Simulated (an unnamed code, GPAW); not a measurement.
## A 6-layer slab of Nb(110): converging a work function

Aim: the settings at which the work function of a 6-layer slab of Nb(110) stops moving.

Calculated with GPAW 26.7.0 and the unnamed code; unnamed-code plane waves; slab in vacuum with a dipole correction, relaxation, in the first sound run; inputs show where later runs differ.

### Step 1. The starting structure

The cell holds 6 atoms: 6 Nb. Its edges and angles: a = 2.858 Å, b = 2.858 Å, c = 25.667 Å, α = 90.0°, β = 90.0°, γ = 70.5°. Vacuum lies along c.

### Step 2. Relaxation

The atoms are relaxed first, since the surface dipole, and with it the work function, follows the positions of the outer layers. The lowest 3 atoms are held at bulk positions and keep their forces.

Contents of input.yaml:

```yaml
crystal:
  lattice:
    - [2.3334523779, -1.65, 0.0]
    - [2.3334523779, 1.65, 0.0]
    - [0.0, 0.0, 25.6672618896]
  atoms:
    - { symbol: Nb, position: [0.0, 0.0, 0.2727209482] }
    - { symbol: Nb, position: [0.5, 0.5, 0.3636325689] }
    - { symbol: Nb, position: [0.0, 0.0, 0.4545441896] }
    - { symbol: Nb, position: [0.5, 0.5, 0.5454558104] }
    - { symbol: Nb, position: [0.0, 0.0, 0.6363674311] }
    - { symbol: Nb, position: [0.5, 0.5, 0.7272790518] }
kpoints:
  mp_grid: { grid: [12, 12, 1] }
hamiltonian:
  xc: pbe
scf:
  occupations: { method: fermi_dirac, width: 0.1 }
efield:
  axis: 3
  dipole_correction: true
  ramp_width: 0.05
relax:
  f_tol: 0.02
  max_steps: 60
  constraints: [{ sites: [0, 1, 2] }]
output:
  write_potential: true
  write_density: true
  volumetric_format: npy
```

Launch:

```sh
> dft run input.yaml --threads 4 --pin off --max-ram 8192MiB --backend cpu --events-out ev --progress --plain --runs-dir out
```

Numbers of over 12 decimals in the logs are rounded to 6 here.

What it wrote:

```text
Engine: dft, aarch64-unknown-linux-gnu
Pseudopotentials: kind: paw
Pseudopotential: Nb, paw, valence charge 13, recommended cutoff 420 eV (normal), Nb.paw
Functional definition: PBE
  parameter kappa = 0.804
  parameter beta = 0.066725
  exchange = pbe_x(kappa = kappa, mu = beta*pi^2/3)
  correlation = pbe_c(beta = beta)
Crystal: 6 atoms, lattice volume = 197.648 Å³
Basis set: ecut = 420 eV, 3871 PW (Γ), exchange–correlation on 40×40×360 points (8 copies of the dense FFT grid, shifted against one another)
Bands: 47, of which v1, the nominal top of the filled ones, is band 39 counted from 1 (38 counted from 0)
Symmetry: 4 space group operations
k-points: 43 of 144
Non-local potential: Nb, projectors of the file, l = 0: 3, l = 1: 2, l = 2: 2, l = 3: 1
PAW form: soft (Blöchl's): semilocal exchange-correlation on the pseudo side does not see the compensation charge
PAW one-centre angular grid: Nb, 590 points (default); XC on 64 Gauss nodes
Initial density: superposition of atomic densities (neutral atoms: chi_scale 0, normalization atom), corrected by the library's trained network
Initial wavefunctions: pseudopotential atomic-orbital guess
Functional: x = pbe(κ = 0.804, μ = 0.219515), c = pbe(β = 0.066725)
SCF iter   1: F=—  HF=-27312.148375 eV  |F-HF|=—  |Δ(HF+E_count)|=         —  Δρ=1.71e-2  dr2=2.20e1  ethr=1.77e-3  p=0.000 e·Å  D=3.38e-14 V/Å  ΔV_dip=-0.00 eV  dr2_dipole=1.76e-7  V_vac-E_F(+/−)=5.04/5.04 eV  ⟨swp⟩=8.3  Hψ=9399  notcnv=0
efield: sawtooth ramp at fractional position 0.9750 (placed from the atoms, in the widest stretch of the axis that holds none; the zero of the levels goes with the place), width 0.0500; the density the first Hamiltonian is built on has a dipole p = 0.000 e·Å; the dipole correction subtracts the counter field D = 3.38e-14 V/Å, which shifts the + side's vacuum level by -0.00 eV against the − side's; the planar-averaged density in the ramp window peaks in size at 2.4e-5 e/Å³
preconditioner: auto → LDOS  [metal: Δε(μ)=0.009 eV  Ē_g=3.383 eV  σ=0.100 eV  W_gap=0.02  n_scr=22 (ndim 8)  ℏωp=14.5 eV  f_vac=0.394  D(μ)=7.77/eV (n_scr^D=64)  β→1.0]
SCF iter   2: F=—  HF=-27311.820575 eV  |F-HF|=—  |Δ(HF+E_count)|=   3.28e-1  Δρ=2.74e-3  dr2=1.61e-2  ethr=1.77e-3  p=0.000 e·Å  D=1.43e-5 V/Å  ΔV_dip=-0.00 eV  dr2_dipole=1.13e-7  V_vac-E_F(+/−)=4.56/4.56 eV  ⟨swp⟩=3.0  Hψ=2648  notcnv=0
SCF iter   3: F=—  HF=-27311.822674 eV  |F-HF|=—  |Δ(HF+E_count)|=   2.10e-3  Δρ=1.30e-3  dr2=1.10e-2  ethr=2.06e-5  p=0.000 e·Å  D=1.52e-6 V/Å  ΔV_dip=-0.00 eV  dr2_dipole=1.65e-12  V_vac-E_F(+/−)=4.56/4.56 eV  ⟨swp⟩=2.5  Hψ=3688  notcnv=0
SCF iter   4: F=—  HF=-27311.821691 eV  |F-HF|=—  |Δ(HF+E_count)|=   9.83e-4  Δρ=3.94e-4  dr2=7.99e-4  ethr=1.40e-5  p=0.000 e·Å  D=1.50e-6 V/Å  ΔV_dip=-0.00 eV  dr2_dipole=4.44e-11  V_vac-E_F(+/−)=4.54/4.54 eV  ⟨swp⟩=2.2  Hψ=3375  notcnv=0
SCF iter   5: F=—  HF=-27311.821368 eV  |F-HF|=—  |Δ(HF+E_count)|=   3.22e-4  Δρ=9.97e-5  dr2=4.67e-5  ethr=1.02e-6  p=0.000 e·Å  D=5.38e-7 V/Å  ΔV_dip=-0.00 eV  dr2_dipole=3.30e-11  V_vac-E_F(+/−)=4.54/4.54 eV  ⟨swp⟩=2.8  Hψ=3442  notcnv=0
SCF iter   6: F=-27311.821371 eV  HF=-27311.821371 eV  |F-HF|=7.78e-8  |Δ(HF+E_count)|=   2.82e-6  Δρ=3.75e-5  dr2=4.06e-6  ethr=1.28e-8  p=0.000 e·Å  D=5.76e-8 V/Å  ΔV_dip=-0.00 eV  dr2_dipole=3.36e-11  V_vac-E_F(+/−)=4.54/4.54 eV  ⟨swp⟩=12.9  Hψ=19850  notcnv=0
SCF 1 converged in 6 iterations: F = -27311.821371 eV  dr2 = 4.06e-6
  Residual-converged pass: ⟨swp⟩=1.1  Hψ=2197  notcnv=0  max |occ|·‖R‖ = 7.0e-9 eV (tolerance 1.0e-8 eV)  dr2=4.06e-6  dr2_onsite=2.42e-8  max |Δocc| = 1.6e-10
  greatest PAW one-centre occupation: 0.998 electrons in one spin orbital (limit 2), on the Nb atom at site 4 (counted from 0), in its partial waves of l = 0
relax step   1: F+E_penalty+E_count = -27311.82137119 eV  Δ(F+E_penalty+E_count) = +0.000e0 eV  max|allowed force component| = 3.652e-1 eV/Å  Δτ_max = 0.0000 Å  (6 SCF iters, dr2 threshold 1.00e-5 eV, accepted)
Initial density: handed on by an earlier stage of this run
Initial wavefunctions: those handed on with the density
iter 1 solved again at ethr=1.79e-3 eV; its pass at ethr=3.10e-3 eV (dr2=1.39e0 eV) is discarded
SCF iter   1: F=—  HF=-27311.858673 eV  |F-HF|=—  |Δ(HF+E_count)|=         —  Δρ=7.98e-3  dr2=1.62e0  ethr=1.79e-3  p=0.000 e·Å  D=1.62e-7 V/Å  ΔV_dip=-0.00 eV  dr2_dipole=4.35e-1  V_vac-E_F(+/−)=4.54/4.54 eV  ⟨swp⟩=1.1  Hψ=6689  notcnv=0
efield: sawtooth ramp at fractional position 0.9750 (handed on by an earlier solve), width 0.0500; the density the first Hamiltonian is built on has a dipole p = 0.000 e·Å; the dipole correction subtracts the counter field D = 1.62e-7 V/Å, which shifts the + side's vacuum level by -0.00 eV against the − side's; the planar-averaged density in the ramp window peaks in size at 8.8e-6 e/Å³
preconditioner: auto → LDOS  [metal: Δε(μ)=0.029 eV  Ē_g=3.318 eV  σ=0.100 eV  W_gap=0.07  n_scr=22 (ndim 8)  ℏωp=14.5 eV  f_vac=0.396  D(μ)=8.67/eV (n_scr^D=88)  β→1.0]
SCF iter   2: F=—  HF=-27311.819627 eV  |F-HF|=—  |Δ(HF+E_count)|=   3.90e-2  Δρ=2.90e-3  dr2=5.47e-2  ethr=1.79e-3  p=0.005 e·Å  D=4.97e-3 V/Å  ΔV_dip=-0.13 eV  dr2_dipole=5.17e-6  V_vac-E_F(+/−)=4.41/4.53 eV  ⟨swp⟩=2.9  Hψ=2487  notcnv=0
SCF iter   3: F=—  HF=-27311.819722 eV  |F-HF|=—  |Δ(HF+E_count)|=   9.52e-5  Δρ=1.98e-3  dr2=2.95e-2  ethr=7.01e-5  p=0.002 e·Å  D=2.09e-3 V/Å  ΔV_dip=-0.05 eV  dr2_dipole=1.04e-4  V_vac-E_F(+/−)=4.49/4.54 eV  ⟨swp⟩=2.9  Hψ=4001  notcnv=0
SCF iter   4: F=—  HF=-27311.814769 eV  |F-HF|=—  |Δ(HF+E_count)|=   4.95e-3  Δρ=3.47e-4  dr2=1.01e-3  ethr=3.78e-5  p=0.004 e·Å  D=3.24e-3 V/Å  ΔV_dip=-0.08 eV  dr2_dipole=6.94e-6  V_vac-E_F(+/−)=4.46/4.54 eV  ⟨swp⟩=2.1  Hψ=3018  notcnv=0
SCF iter   5: F=—  HF=-27311.814483 eV  |F-HF|=—  |Δ(HF+E_count)|=   2.86e-4  Δρ=1.09e-4  dr2=8.74e-5  ethr=1.30e-6  p=0.004 e·Å  D=3.39e-3 V/Å  ΔV_dip=-0.09 eV  dr2_dipole=3.64e-6  V_vac-E_F(+/−)=4.45/4.54 eV  ⟨swp⟩=2.0  Hψ=2816  notcnv=0
SCF iter   6: F=-27311.814473 eV  HF=-27311.814484 eV  |F-HF|=1.05e-5  |Δ(HF+E_count)|=   5.38e-7  Δρ=2.78e-5  dr2=7.73e-6  ethr=1.07e-8  p=0.004 e·Å  D=3.39e-3 V/Å  ΔV_dip=-0.09 eV  dr2_dipole=4.87e-6  V_vac-E_F(+/−)=4.45/4.54 eV  ⟨swp⟩=13.1  Hψ=21212  notcnv=0
SCF 2 converged in 6 iterations: F = -27311.814473 eV  dr2 = 7.73e-6
relax step   2: F+E_penalty+E_count = -27311.81447332 eV  Δ(F+E_penalty+E_count) = +6.898e-3 eV  max|allowed force component| = 4.952e-1 eV/Å  Δτ_max = 0.0906 Å  (6 SCF iters, dr2 threshold 8.34e-6 eV, rejected (line search))
iter 1 solved again at ethr=6.64e-4 eV; its pass at ethr=3.10e-3 eV (dr2=5.18e-1 eV) is discarded
SCF iter   1: F=—  HF=-27311.847466 eV  |F-HF|=—  |Δ(HF+E_count)|=         —  Δρ=4.19e-3  dr2=4.82e-1  ethr=6.64e-4  p=0.004 e·Å  D=3.39e-3 V/Å  ΔV_dip=-0.09 eV  dr2_dipole=1.43e-1  V_vac-E_F(+/−)=4.45/4.54 eV  ⟨swp⟩=1.2  Hψ=5534  notcnv=0
efield: sawtooth ramp at fractional position 0.9750 (handed on by an earlier solve), width 0.0500; the density the first Hamiltonian is built on has a dipole p = 0.004 e·Å; the dipole correction subtracts the counter field D = 3.39e-3 V/Å, which shifts the + side's vacuum level by -0.09 eV against the − side's; the planar-averaged density in the ramp window peaks in size at 7.6e-6 e/Å³
preconditioner: auto → LDOS  [metal: Δε(μ)=0.003 eV  Ē_g=3.308 eV  σ=0.100 eV  W_gap=0.01  n_scr=22 (ndim 8)  ℏωp=14.5 eV  f_vac=0.394  D(μ)=8.24/eV (n_scr^D=76)  β→1.0]
SCF iter   2: F=—  HF=-27311.836370 eV  |F-HF|=—  |Δ(HF+E_count)|=   1.11e-2  Δρ=1.33e-3  dr2=1.54e-2  ethr=6.18e-4  p=0.001 e·Å  D=7.65e-4 V/Å  ΔV_dip=-0.02 eV  dr2_dipole=3.09e-3  V_vac-E_F(+/−)=4.52/4.54 eV  ⟨swp⟩=1.5  Hψ=2053  notcnv=0
SCF iter   3: F=—  HF=-27311.836639 eV  |F-HF|=—  |Δ(HF+E_count)|=   2.68e-4  Δρ=9.73e-4  dr2=7.19e-3  ethr=1.98e-5  p=0.003 e·Å  D=2.35e-3 V/Å  ΔV_dip=-0.06 eV  dr2_dipole=2.07e-4  V_vac-E_F(+/−)=4.48/4.54 eV  ⟨swp⟩=2.3  Hψ=3685  notcnv=0
SCF iter   4: F=—  HF=-27311.835437 eV  |F-HF|=—  |Δ(HF+E_count)|=   1.20e-3  Δρ=1.58e-4  dr2=1.50e-4  ethr=9.22e-6  p=0.002 e·Å  D=1.53e-3 V/Å  ΔV_dip=-0.04 eV  dr2_dipole=2.02e-5  V_vac-E_F(+/−)=4.50/4.54 eV  ⟨swp⟩=2.2  Hψ=3375  notcnv=0
SCF iter   5: F=—  HF=-27311.835434 eV  |F-HF|=—  |Δ(HF+E_count)|=   3.73e-6  Δρ=4.97e-5  dr2=2.08e-5  ethr=1.93e-7  p=0.002 e·Å  D=1.57e-3 V/Å  ΔV_dip=-0.04 eV  dr2_dipole=5.75e-6  V_vac-E_F(+/−)=4.50/4.54 eV  ⟨swp⟩=2.9  Hψ=3466  notcnv=0
SCF iter   6: F=—  HF=-27311.835221 eV  |F-HF|=—  |Δ(HF+E_count)|=   2.12e-4  Δρ=1.65e-5  dr2=1.67e-6  ethr=2.67e-8  p=0.002 e·Å  D=1.55e-3 V/Å  ΔV_dip=-0.04 eV  dr2_dipole=6.49e-7  V_vac-E_F(+/−)=4.50/4.54 eV  ⟨swp⟩=1.7  Hψ=2367  notcnv=0
SCF iter   7: F=-27311.835221 eV  HF=-27311.835221 eV  |F-HF|=2.55e-9  |Δ(HF+E_count)|=   1.03e-7  Δρ=3.94e-6  dr2=2.62e-8  ethr=1.28e-10  p=0.002 e·Å  D=1.53e-3 V/Å  ΔV_dip=-0.04 eV  dr2_dipole=2.92e-9  V_vac-E_F(+/−)=4.50/4.54 eV  ⟨swp⟩=9.8  Hψ=17404  notcnv=0
SCF 3 converged in 7 iterations: F = -27311.835221 eV  dr2 = 2.62e-8
relax step   3: F+E_penalty+E_count = -27311.83522132 eV  Δ(F+E_penalty+E_count) = -1.385e-2 eV  max|allowed force component| = 2.447e-2 eV/Å  Δτ_max = 0.0426 Å  (7 SCF iters, accepted)
SCF iter   1: F=—  HF=-27311.835525 eV  |F-HF|=—  |Δ(HF+E_count)|=         —  Δρ=2.59e-4  dr2=7.47e-4  ethr=3.38e-5  p=0.002 e·Å  D=1.53e-3 V/Å  ΔV_dip=-0.04 eV  dr2_dipole=5.58e-5  V_vac-E_F(+/−)=4.50/4.54 eV  ⟨swp⟩=1.4  Hψ=2774  notcnv=0  defer=1
efield: sawtooth ramp at fractional position 0.9750 (handed on by an earlier solve), width 0.0500; the density the first Hamiltonian is built on has a dipole p = 0.002 e·Å; the dipole correction subtracts the counter field D = 1.53e-3 V/Å, which shifts the + side's vacuum level by -0.04 eV against the − side's; the planar-averaged density in the ramp window peaks in size at 7.7e-6 e/Å³
preconditioner: auto → LDOS  [metal: Δε(μ)=0.010 eV  Ē_g=3.302 eV  σ=0.100 eV  W_gap=0.03  n_scr=22 (ndim 8)  ℏωp=14.5 eV  f_vac=0.394  D(μ)=8.37/eV (n_scr^D=84)  β→1.0]
SCF iter   2: F=—  HF=-27311.835496 eV  |F-HF|=—  |Δ(HF+E_count)|=   2.85e-5  Δρ=9.62e-5  dr2=6.02e-5  ethr=9.57e-7  p=0.002 e·Å  D=1.39e-3 V/Å  ΔV_dip=-0.04 eV  dr2_dipole=5.81e-6  V_vac-E_F(+/−)=4.51/4.54 eV  ⟨swp⟩=1.8  Hψ=2666  notcnv=0  defer=1
SCF iter   3: F=—  HF=-27311.835283 eV  |F-HF|=—  |Δ(HF+E_count)|=   2.13e-4  Δρ=4.83e-5  dr2=1.85e-5  ethr=7.72e-8  p=0.002 e·Å  D=1.46e-3 V/Å  ΔV_dip=-0.04 eV  dr2_dipole=1.28e-6  V_vac-E_F(+/−)=4.50/4.54 eV  ⟨swp⟩=2.3  Hψ=3520  notcnv=0  defer=1
SCF iter   4: F=—  HF=-27311.835281 eV  |F-HF|=—  |Δ(HF+E_count)|=   2.49e-6  Δρ=9.74e-6  dr2=4.64e-7  ethr=2.37e-8  p=0.002 e·Å  D=1.43e-3 V/Å  ΔV_dip=-0.04 eV  dr2_dipole=1.87e-7  V_vac-E_F(+/−)=4.51/4.54 eV  ⟨swp⟩=2.1  Hψ=3038  notcnv=0  defer=1
SCF iter   5: F=-27311.835281 eV  HF=-27311.835281 eV  |F-HF|=8.48e-8  |Δ(HF+E_count)|=   1.21e-7  Δρ=3.90e-6  dr2=8.47e-8  ethr=1.28e-10  p=0.002 e·Å  D=1.42e-3 V/Å  ΔV_dip=-0.04 eV  dr2_dipole=2.67e-8  V_vac-E_F(+/−)=4.51/4.54 eV  ⟨swp⟩=11.1  Hψ=16042  notcnv=0
SCF 4 converged in 5 iterations: F = -27311.835281 eV  dr2 = 8.47e-8
relax step   4: F+E_penalty+E_count = -27311.83528087 eV  Δ(F+E_penalty+E_count) = -5.955e-5 eV  max|allowed force component| = 1.600e-3 eV/Å  Δτ_max = 0.0048 Å  (5 SCF iters, accepted)
NSCF: frozen V_eff on 43 k-points
the band table was solved once a step of the walk had ended and its energy, with any forces and stress, was formed, with the checks that follow a solve (10888 applications of the Hamiltonian). They found nothing against the state; the energy, forces and stress were not computed again (output.eigenvalues in the input reference)
WARN: The output density's exchange-correlation potential varies sharply where the density is thin. Do not read a vacuum level from v_tot or v_xc, or from such a field of the output density. On a cell that repeats whose density bears no net charge and no dipole along the vacuum's axis use v_es (v_loc + v_h of the components); under efield.dipole_correction with no amplitude use v_es + v_field, which holds any externa [...]
SCF converged after 5 iterations
Free energy (F): -27311.835281 eV
Harris-Foulkes:  -27311.835281 eV  (|F-HF|=8.48e-8)
Internal energy: -27311.560772 eV  (E = F + TS)
E sigma→0 (E₀):  -27311.698026 eV
Entropy (-TS):   -0.274509 eV (-45.752 meV/atom)
Fermi energy:    7.847262 eV
Dipole field:    D = 0.001199 V/Å  (p = 0.001310 e·Å, saw-weighted, corrected)
Work function:   Φ+ = 4.5083 eV   Φ− = 4.5391 eV
Levels:          The Fermi level and band energies are counted from a zero that moves with the ramp; work functions are not
--- Per-component energies (eV) ---
  E_band       = -1184.996532
  E_kinetic    = 2365.439915
  E_local      = -68752.790560  (includes V_loc(G=0)·N_el)
  E_nonlocal   = 721.548927
  E_hartree    = 33200.850263
  E_xc         = -1050.812087
  E_vxc        = -1274.408538  (∫ρ·V_xc dr)
  E_paw        = -18440.879719  (= ΣΔE_a)
  E_vpaw       = -646.503000  (= ΣTr[D̂ρ^β])
  E_aug_tail   = 0.000040  (compensation charges beyond the density's cutoff)
  E_efield     = 0.000001  (sawtooth field / dipole correction)
  E_vefield    = -0.000310  (∫n·V_field dr)
  E_ewald      = 24645.082449
  E_smearing   = -0.274509  (= −TS)
  E_closure    = 0.000000  (closes the sum)
  Σ components = -27311.835281   (vs F -27311.835281, Δ=0.00e0)
--- Forces (eV/Å), atoms counted from 1 ---
  atom   1  Nb     0.00000000     0.00000000     0.30057525
  atom   2  Nb     0.00000000     0.00000000    -0.35801878
  atom   3  Nb     0.00000000     0.00000000     0.05747624
  atom   4  Nb     0.00000000     0.00000000     0.00124889
  atom   5  Nb     0.00000000     0.00000000     0.00036070
  atom   6  Nb     0.00000000     0.00000000    -0.00160029
  max |Σ_I F_I| component: 4.20e-5 eV/Å
--- Band table (eV; the first three rows and the last of 43) ---
  k-point 0: bands = [... 35 lower, 7.4550, 7.6767, 7.9333, 8.0375, 8.0657, 8.1685, 8.3748, 8.8729, ... 4 higher]
  k-point 1: bands = [... 35 lower, 7.3970, 7.6647, 7.8152, 7.8671, 7.9670, 8.2181, 8.4366, 8.6350, ... 4 higher]
  k-point 2: bands = [... 35 lower, 7.2559, 7.4065, 7.4396, 7.6779, 7.7679, 7.9857, 8.3652, 8.7112, ... 4 higher]
  k-point 42: bands = [... 35 lower, 6.9239, 8.0075, 8.1974, 9.4690, 9.5091, 9.8427, 9.9044, 10.0531, ... 4 higher]
--- Relaxed structure (4 steps of the walk, 3 accepted, 0 SCFs on fresh bases) ---
  F+E_penalty+E_count = -27311.83528087 eV   max|allowed force component| = 1.600e-3 eV/Å
  atoms:
    - { symbol: Nb, position: [0.0, 0.0, 0.2727209482] }
    - { symbol: Nb, position: [0.5, 0.5, 0.363633] }
    - { symbol: Nb, position: [0.0, 0.0, 0.4545441896] }
    - { symbol: Nb, position: [0.5, 0.5, 0.546072] }
    - { symbol: Nb, position: [0.0, 0.0, 0.637997] }
    - { symbol: Nb, position: [0.5, 0.5, 0.725812] }
```

The job ended after 35 s (4 threads of Arm Neoverse V1, shared host; peak memory 0.65 GiB; 2.2 min of CPU time).

Relaxation path:

```tsv
step	energy less that of the first step (eV)	largest force component (eV/Å)
1	0.0000	0.3652
2	0.0069	0.4952
3	-0.0138	0.0245
4	-0.0139	0.0016
```

Relaxation step 2 was tried and not accepted.

Forces are held to the 4 operations that the run works with; a distortion that breaks them can't arise in this run.

The atoms that moved most (Å):

```tsv
atom	dx	dy	dz	length
Nb5	0.000	0.000	0.042	0.042
Nb6	0.000	0.000	-0.038	0.038
Nb4	0.000	0.000	0.016	0.016
```

Final coordinates:

```xyz
6
Lattice="2.3335 -1.6500 0.0000 2.3335 1.6500 0.0000 0.0000 0.0000 25.6673" Properties=species:S:1:pos:R:3
Nb    0.0000    0.0000    7.0000
Nb    2.3335    0.0000    9.3335
Nb    0.0000    0.0000   11.6669
Nb    2.3335    0.0000   14.0162
Nb    0.0000    0.0000   16.3756
Nb    2.3335    0.0000   18.6296
```

Numbers from this step:

```
free energy             : -27311.8353 eV
smearing term TS        : 0.2745 eV
symmetry operations     : 4
upper work function     : 4.508 eV
lower work function     : 4.539 eV
dipole along the normal : 0.001310 e·Å
dipole field            : 0.001199 V/Å
vacuum level above      : 12.36 eV
vacuum level below      : 12.39 eV
```

The electrostatic potential energy of an electron (with the applied field's), less the Fermi level, planar mean oscillates, so the rows of the table below give means over windows of 2.35 Å about each position, cut where the curve ends. Its maxima inside the range that stand out by 2 % of the span (Å: eV): 8.1: -1.14, 10.6: -1.23, 12.8: -1.05, 15.3: -1.07, 17.5: -1.82. Its minima: 7.0: -21.8, 9.3: -21.5, 11.7: -21.6, 14.0: -21.5, 16.4: -21.6, 18.7: -21.8.

Table of electrostatic potential energy of an electron (with the applied field's), less the Fermi level, planar mean by z; means over each step:

```tsv
z (Å)	electrostatic potential energy of an electron (with the applied field's), less the Fermi level, planar mean (eV)
1.18	4.54
3.53	4.48
5.88	-4.55
8.23	-11.0
10.58	-11.0
12.93	-10.8
15.28	-10.8
17.63	-11.9
19.98	-2.17
22.33	4.47
24.68	4.51
```

The valence density, planar mean oscillates, so the rows of the table below give means over windows of 2.28 Å about each position, cut where the curve ends. Its maxima inside the range that stand out by 2 % of the span (Å: e/Å³): 7.0: 1.29, 9.3: 1.28, 11.7: 1.29, 14.0: 1.29, 16.4: 1.29, 18.7: 1.29. Its minima: 8.1: 0.263, 10.6: 0.260, 12.8: 0.253, 15.3: 0.253, 17.5: 0.287.

Table of valence density, planar mean by z; means over each step:

```tsv
z (Å)	valence density, planar mean (e/Å³)
1.14	7.3e-6
3.42	0.00143
5.70	0.278
7.98	0.714
10.26	0.713
12.54	0.707
14.82	0.706
17.10	0.751
19.38	0.567
21.66	0.00477
23.94	2.7e-5
```

The relaxation lowered the energy of the cell by 0.0139 eV.

(Part 1 of 3 ends here.)

[Logs are printed without paths, hosts, clocks, repeated set-up lines and the standing remarks that a program may print on its own settings, such as how far it seeks lower states.]

[Hosts, paths, dates, database ids (printed as entryN), source tags and the programs' standing remarks are cut or masked in the printed files.]
